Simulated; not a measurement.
# k-point convergence of GW for CuCl (honeycomb monolayer)

Wanted: mesh convergence of the gap correction in CuCl (honeycomb monolayer).

Calculated with an electronic-structure code; G0W0 on PBE, plane waves, PAW.

In doubt: one-shot GW on d or f shells is unsure, so the values of those runs are not to be relied on.

## Step 1: Set-up

The cell holds 2 atoms: 1 Cu and 1 Cl. Its edges and angles: a = 3.880 Å, b = 3.880 Å, c = 23.200 Å, α = 90.0°, β = 90.0°, γ = 120.0°. Vacuum lies along c.

The structure was relaxed with PBE. The runs that relaxed it are not among those shown. The default PAW set here is soft_2. Its files were made with PBE. The Coulomb interaction is cut off across the vacuum.

## Step 2: The 3×3×1 mesh

Now the one-shot GW correction: screening in the RPA, then the self-energy of the levels asked for.

Input file input.yaml:

```yaml
crystal:
  lattice:
    - [3.8798615534, 0.0, 0.0]
    - [-1.9399307767, 3.3600586684, 0.0]
    - [0.0, 0.0, 23.2]
  atoms:
    - { symbol: Cu, position: [0.3333333333, 0.6666666667, 0.5000762377] }
    - { symbol: Cl, position: [0.6666666667, 0.3333333333, 0.4999237623] }
  periodic: [true, true, false]
kpoints:
  mp_grid: { grid: [3, 3, 1] }
hamiltonian:
  xc: pbe
scf:
  occupations: { method: fixed }
gw:
  n_empty_bands: 186
  ecut_chi: 42.0
  qp_bands: [v2, c2]
  qp_kpoints: band_edges
  screening: { model: contour_deformation }
```

The run is started by

```bash
$ dft run input.yaml --threads 8 --pin off --max-ram 13824MiB --backend cpu --events-out ev --progress --plain --runs-dir out
```

Numbers of over 12 decimals in the logs are rounded to 6 here.

The log of the run:

```text
Engine: dft, aarch64-unknown-linux-gnu
Pseudopotentials: kind: paw
Pseudopotential: Cu, paw, valence charge 19, recommended cutoff 420 eV (normal), Cu.paw
Pseudopotential: Cl, paw, valence charge 7, recommended cutoff 420 eV (normal), Cl.paw
Functional definition: PBE
  parameter kappa = 0.804
  parameter beta = 0.066725
  exchange = pbe_x(kappa = kappa, mu = beta*pi^2/3)
  correlation = pbe_c(beta = beta)
Crystal: 2 atoms, lattice volume = 302.448 Å³
Basis set: ecut = 420 eV, 5981 PW (Γ)
Bands: 17, of which v1, the nominal top of the filled ones, is band 13 counted from 1 (12 counted from 0)
Symmetry: 6 space group operations
Space group: P3m1 (ITA 156), of the structure as read, at distance tolerance 6.7e-5 Å
k-points: 3 of 9 (time reversal used)
Non-local potential: Cu, projectors of the file, l = 0: 3, l = 1: 2, l = 2: 3, l = 3: 1
Non-local potential: Cl, projectors of the file, l = 0: 2, l = 1: 2, l = 2: 2
PAW form: soft (Blöchl's): semilocal exchange-correlation on the pseudo side does not see the compensation charge
PAW one-centre angular grid: Cu, 590 points (default); XC on 64 Gauss nodes
PAW one-centre angular grid: Cl, 110 points (default); XC on 64 Gauss nodes
Initial density: superposition of atomic densities (neutral atoms: chi_scale 0, normalization atom), corrected by the library's trained network
Initial wavefunctions: pseudopotential atomic-orbital guess
Functional: x = pbe(κ = 0.804, μ = 0.219515), c = pbe(β = 0.066725)
SCF iter   1: F=—  HF=-7705.296930 eV  |F-HF|=—  |Δ(HF+E_count)|=         —  Δρ=9.21e-4  dr2=2.58e-3  ethr=1.77e-3  ⟨swp⟩=5.7  Hψ=265  notcnv=0  defer=6
preconditioner: auto → none  [insulator: Δε(μ)=1.165 eV  Ē_g=9.169 eV  n_scr=12 (ndim 8)  ℏωp=9.1 eV  f_vac=0.825  ε∞_Penn≈2.0]
SCF iter   2: F=—  HF=-7705.299930 eV  |F-HF|=—  |Δ(HF+E_count)|=   3.00e-3  Δρ=1.23e-3  dr2=2.42e-3  ethr=9.92e-6  ⟨swp⟩=3.3  Hψ=152  notcnv=0  defer=6
SCF iter   3: F=—  HF=-7705.299749 eV  |F-HF|=—  |Δ(HF+E_count)|=   1.81e-4  Δρ=4.33e-4  dr2=5.12e-4  ethr=9.30e-6  ⟨swp⟩=3.7  Hψ=97  notcnv=0  defer=6
SCF iter   4: F=—  HF=-7705.299870 eV  |F-HF|=—  |Δ(HF+E_count)|=   1.22e-4  Δρ=9.65e-5  dr2=3.58e-5  ethr=1.97e-6  ⟨swp⟩=2.7  Hψ=87  notcnv=0  defer=6
SCF iter   5: F=—  HF=-7705.299942 eV  |F-HF|=—  |Δ(HF+E_count)|=   7.16e-5  Δρ=2.72e-5  dr2=2.74e-6  ethr=1.38e-7  ⟨swp⟩=3.0  Hψ=103  notcnv=0  defer=6
SCF iter   6: F=—  HF=-7705.299952 eV  |F-HF|=—  |Δ(HF+E_count)|=   1.05e-5  Δρ=9.71e-6  dr2=2.04e-7  ethr=1.05e-8  ⟨swp⟩=2.3  Hψ=84  notcnv=0  defer=6
SCF iter   7: F=-7705.299953 eV  HF=-7705.299953 eV  |F-HF|=1.34e-8  |Δ(HF+E_count)|=   9.43e-7  Δρ=1.53e-6  dr2=5.73e-9  ethr=3.85e-10  ⟨swp⟩=10.7  Hψ=271  notcnv=0
SCF 1 converged in 7 iterations: F = -7705.299953 eV  dr2 = 5.73e-9
[...]
NSCF: frozen V_eff on 3 k-points
G₀W₀ screening: q 1/3
[... further progress lines ...]
NSCF: frozen V_eff on 1 k-points
SCF converged after 7 iterations
Free energy (F): -7705.299953 eV
Harris-Foulkes:  -7705.299953 eV  (|F-HF|=1.34e-8)
Internal energy: -7705.299953 eV  (E = F + TS)
E sigma→0 (E₀):  -7705.299953 eV
Fermi energy:    -4.386672 eV
--- Per-component energies (eV) ---
  E_band       = -827.493905
  E_kinetic    = 461.845905
  E_local      = -30405.220561  (includes V_loc(G=0)·N_el)
  E_nonlocal   = 435.127574
  E_hartree    = 14694.918029
  E_xc         = -193.649074
  E_vxc        = -233.506083  (∫ρ·V_xc dr)
  E_paw        = -2336.806338  (= ΣΔE_a)
  E_vpaw       = -475.571936  (= ΣTr[D̂ρ^β])
  E_aug_tail   = 0.000367  (compensation charges beyond the density's cutoff)
  E_ewald      = 9638.484145
  E_smearing   = -0.000000  (= −TS)
  E_closure    = -0.000000  (closes the sum)
  Σ components = -7705.299953   (vs F -7705.299953, Δ=0.00e0)
--- Band table (eV) ---
  k-point 0: bands = [... 9 lower, -6.0006, -6.0006, -4.3867, -4.3867, -3.2460, -0.6416 (-0.6434°), -0.1585, 0.5733]
  k-point 1: bands = [... 9 lower, -6.0170, -5.7032, -5.6403, -5.3388, -1.1776, -0.2581 (-0.2581°), 1.0158, 1.7035]
  k-point 2: bands = [... 9 lower, -6.1523, -5.8543, -5.7620, -5.3535, 0.0345, 0.5328, 2.3678, 2.7121]
  ° read free of the cell's end (the report's vacuum.weakly_bound_levels)
--- G₀W₀: contour deformation, 7 samples at zero and on the imaginary axis and 1 off it, 9 q-points, 186 empty bands' worth ---
  eigenvalues of the whole cell's RPA ε∞ on this k-mesh (on a slab, of 1 + 4πα/V) = 1.0918, 2.8438, 2.8438; static W/v taken at q = 0 is 0.574114
  bands read: the sum over 199 bands ends inside a degenerate multiplet in 1 slot, whose members it reads at an even weight; the widest, k=0: bands 199 to 200 (counted from 1) at 1/2 each
  gw.qp_kpoints: band_edges: 3 of 3 stored k-points solved, in 2 passes; an edge of the gap read off the rows below is read off those points alone
  `?` marks the rows in doubt; gw_qp.tsv's column doubts and the gw_qp event give each row's grounds
    ik  band        ε_KS         Σx   Σc(E_QP)       V_xc       Z   E_QP_lin       E_QP  E_QP is
     0    12     -4.3867   -41.5115     6.7771   -33.7895  0.5863    -5.6767    -5.3316  root ?
     0    13     -4.3867   -41.5115     6.7771   -33.7895  0.5863    -5.6767    -5.3316  root ?
     0    14     -3.2460    -7.2131    -3.7947   -11.6476  0.6489    -2.5113    -2.6063  root
     0    15     -0.6416    -1.8552    -1.7428    -3.8580  0.7492    -0.3731    -0.3817  root
     1    12     -5.6403   -43.5727     6.5352   -34.4481  0.5708    -7.1556    -8.2296  root ?
     1    13     -5.3388   -42.1408     6.1882   -33.6177  0.5718    -6.7017    -7.6736  root ?
     1    14     -1.1776    -8.1499    -3.8041   -12.6478  0.6421    -0.3694    -0.4838  root ?
     1    15     -0.2581    -3.6714    -2.8362    -6.9688  0.6712     0.2237     0.2031  root
     2    12     -5.7620   -46.1017     7.2484   -36.4588  0.5571    -7.2226    -8.1565  root ?
     2    13     -5.3535   -43.6446     6.3301   -34.7416  0.5753    -6.8446    -7.9264  root ?
     2    14      0.0345    -3.8024    -3.5104    -7.8712  0.6547     0.6561     0.5929  root
     2    15      0.5328    -9.2268    -4.5318   -14.6473  0.6186     1.6532     1.4216  root ?
```

Elapsed: 6.3 s, on 8 threads of Arm Neoverse V1, shared host; peak memory 1.2 GiB.

The column dr2 measures how far the density is from self-consistency, as an energy; F and HF (Harris–Foulkes) agree once it is small.

This step gave:

| Quantity | Value |
| --- | --- |
| bands summed | 199 |
| plane waves in the screening matrix | 181 |
| q-points in the mesh | 9 |
| G0W0 gap on the mesh | 2.725 eV |
| k of the valence top | 0, 0, 0 |
| k of the conduction bottom | 0, 0, 0 |
| starting gap on the mesh | 1.141 eV |
| Z at the valence top | 0.5863 |
| Z at the conduction bottom | 0.6489 |
| least direct G0W0 gap on the computed points | 2.725 eV |

The gap on the mesh goes from 1.14 eV to 2.73 eV, a correction of +1.58 eV. The program marks an edge row as in doubt. Between the two edge states, bare exchange in place of the xc potential would open the gap by 12.16 eV, and correlation takes back 10.57 eV.

## Step 3: The 6×6×1 mesh

A second mesh at equal bands and cutoff isolates the sampling error.

Changes to input.yaml since step 2:

```diff
@@ -10,3 +10,3 @@
 kpoints:
-  mp_grid: { grid: [3, 3, 1] }
+  mp_grid: { grid: [6, 6, 1] }
 hamiltonian:
```

The log of the run:

```text
[...]
Crystal: 2 atoms, lattice volume = 302.448 Å³
Basis set: ecut = 420 eV, 5981 PW (Γ)
Bands: 17, of which v1, the nominal top of the filled ones, is band 13 counted from 1 (12 counted from 0)
[... 1 set-up line as in the run before ...]
[...]
k-points: 7 of 36 (time reversal used)
[...]
SCF iter   1: F=—  HF=-7705.360191 eV  |F-HF|=—  |Δ(HF+E_count)|=         —  Δρ=6.53e-4  dr2=1.23e-3  ethr=1.77e-3  ⟨swp⟩=6.3  Hψ=633  notcnv=0  defer=14
[...]
SCF iter   9: F=-7705.363151 eV  HF=-7705.363151 eV  |F-HF|=6.98e-9  |Δ(HF+E_count)|=   2.87e-8  Δρ=1.40e-6  dr2=6.26e-9  ethr=5.78e-12  ⟨swp⟩=5.0  Hψ=531  notcnv=0
SCF 1 converged in 9 iterations: F = -7705.363151 eV  dr2 = 6.26e-9
[...]
NSCF: frozen V_eff on 7 k-points
G₀W₀ screening: q 1/7
[... further progress lines ...]
SCF converged after 9 iterations
[...]
1    12     -5.0604   -40.5331     5.7957   -32.8069  0.6626    -6.7972    -6.9909  root ?
     1    13     -4.7809   -41.2705     5.8197   -33.4944  0.6701    -6.5427    -6.7373  root ?
     1    14     -2.3746    -8.5348    -3.0625   -12.5124  0.7513    -1.2690    -1.4595  root ?
     1    15     -0.4808    -2.3564    -1.7920    -4.7396  0.8140     0.1481     0.1104  root
     3    12     -5.6611   -42.7938     6.9525   -33.9871  0.6421    -7.4882    -7.5153  root ?
     3    13     -5.5365   -42.9513     6.9124   -34.0849  0.6522    -7.4888    -7.4904  root
     3    14     -0.8081    -9.6906    -2.9446   -14.2334  0.7354     0.4926     0.7901  root ?
     3    15     -0.2807    -4.2685    -2.8785    -7.9599  0.7603     0.6428     0.5322  root ?
     6    12     -5.8080   -46.0765     7.7863   -36.4702  0.6287    -7.7024    -7.6280  root ?
     6    13     -5.3905   -43.6571     6.9106   -34.7632  0.6547    -7.3560    -7.3738  root
     6    14      0.0196    -3.8105    -3.2062    -7.8871  0.7488     1.0361     0.8901  root ?
     6    15      0.5012    -9.2349    -3.5431   -14.6473  0.6893     2.0200     2.3706  root ?
[key lines of the parts left out:]
Free energy (F): -7705.363151 eV
Fermi energy:    -4.435073 eV
```

The job ended after 19 s (8 threads; peak memory 2.3 GiB; 2.3 min of CPU time).

Numbers from this step:

```
bands summed                                 : 199
plane waves in the screening matrix          : 181
q-points in the mesh                         : 36
G0W0 gap on the mesh                         : 4.044 eV
k of the valence top                         : 0, 0, 0
k of the conduction bottom                   : 0, 0, 0
starting gap on the mesh                     : 1.163 eV
Z at the valence top                         : 0.6789
Z at the conduction bottom                   : 0.7619
least direct G0W0 gap on the computed points : 4.044 eV
```

Against the run with 3×3×1 mesh, 186 empty bands, screening to 42 eV, the gap moves by +1.32 eV, while the start moved by +0.02 eV.

## Step 4: The 9×9×1 mesh

Changes to input.yaml since step 3:

```diff
@@ -10,3 +10,3 @@
 kpoints:
-  mp_grid: { grid: [6, 6, 1] }
+  mp_grid: { grid: [9, 9, 1] }
 hamiltonian:
```

The log of the run:

```text
[...]
Crystal: 2 atoms, lattice volume = 302.448 Å³
Basis set: ecut = 420 eV, 5981 PW (Γ)
Bands: 17, of which v1, the nominal top of the filled ones, is band 13 counted from 1 (12 counted from 0)
[... 1 set-up line as in the run before ...]
[...]
k-points: 12 of 81 (time reversal used)
[...]
7    14     -0.6582    -8.8171    -3.1681   -13.4239  0.7430     0.6898     0.7805  root
[...]
11    12     -5.8132   -46.0734     7.3979   -36.4714  0.6422    -7.7765    -8.0173  root ?
    11    13     -5.3945   -43.6546     6.7265   -34.7625  0.6708    -7.4393    -7.5601  root ?
    11    14      0.0181    -3.8109    -3.1311    -7.8882  0.7693     1.0950     0.9643  root ?
    11    15      0.4987    -9.2372    -3.3351   -14.6475  0.7023     2.0699     2.5738  root ?
[key lines of the parts left out:]
SCF converged after 8 iterations
Free energy (F): -7705.364579 eV
Fermi energy:    -4.439987 eV
```

Wall time 64 s (8 threads); peak memory 2.5 GiB.

Numbers from this step:

- bands summed: 199
- plane waves in the screening matrix: 181
- G0W0 gap on the mesh: 4.232 eV
- k of the valence top: 0, 0, 0
- k of the conduction bottom: 0, 0, 0
- starting gap on the mesh: 1.165 eV
- least direct G0W0 gap on the computed points: 4.232 eV

Against the run with 6×6×1 mesh, 186 empty bands, screening to 42 eV, the gap moves by +0.19 eV.

## Step 5: The meshes together

Times are wall times on 8 threads of Arm Neoverse V1, shared host, good to a factor of about two.

| mesh | points | irreducible | start (eV) | G0W0 (eV) | shift (eV) | mean of 1 + 4πα/V (set by the cell height) | time |
| --- | --- | --- | --- | --- | --- | --- | --- |
| 3×3×1 | 9 | 3 | 1.141 | 2.725 | +1.585 | 2.26 | 6.3 s |
| 6×6×1 | 36 | 7 | 1.163 | 4.044 | +2.881 | 1.58 | 19 s |
| 9×9×1 | 81 | 12 | 1.165 | 4.232 | +3.067 | 1.49 | 64 s |

## Step 6: Summary of results

| Property | Result |
| --- | --- |
| 3×3×1 | 2.725 eV (shift +1.585) |
| 6×6×1 | 4.044 eV (shift +2.881) |
| 9×9×1 | 4.232 eV (shift +3.067) |
| settings | PBE start, 186 empty bands, 42 eV |

What this shows: The shift is +1.58 eV on 3×3×1 and +3.07 eV on 9×9×1; the last step moves it by +0.186 eV. The mean of 1 + 4πα/V (set by the cell height) ranges from 1.49 to 2.26 and ends at 1.49; the coarsest mesh overstates it. From 9 to 81 points the time grows 10-fold. Bands and cutoff are modest here, so the values stand off the basis limit. The mesh in the plane is coarse for a sheet; gap and any exciton binding can still move on denser ones. A d shell, filled or nearly so, lies near the gap. One-shot GW converges very slowly in bands there, not always from below, and on a semilocal start the gap tends to come out low; starts rich in exact exchange can overshoot instead. The program marks a band-edge row as in doubt, so the gap is less sure than its digits.

[Paths, hosts, dates, memory and timing lines, banners, echoed tables and standing remarks are left out of the program output.]

[Logs are printed without paths, hosts, clocks, repeated set-up lines and the standing remarks that a program may print on its own settings, such as how far it seeks lower states.]

[Runs of the session that timed out or met a known fault of the program may be left out.]

[Cells called generated may have been cut or substituted from an entry of the Crystallography Open Database or the Materials Project.]

[Hosts, paths, dates, database ids (printed as entryN), source tags and the programs' standing remarks are cut or masked in the printed files.]
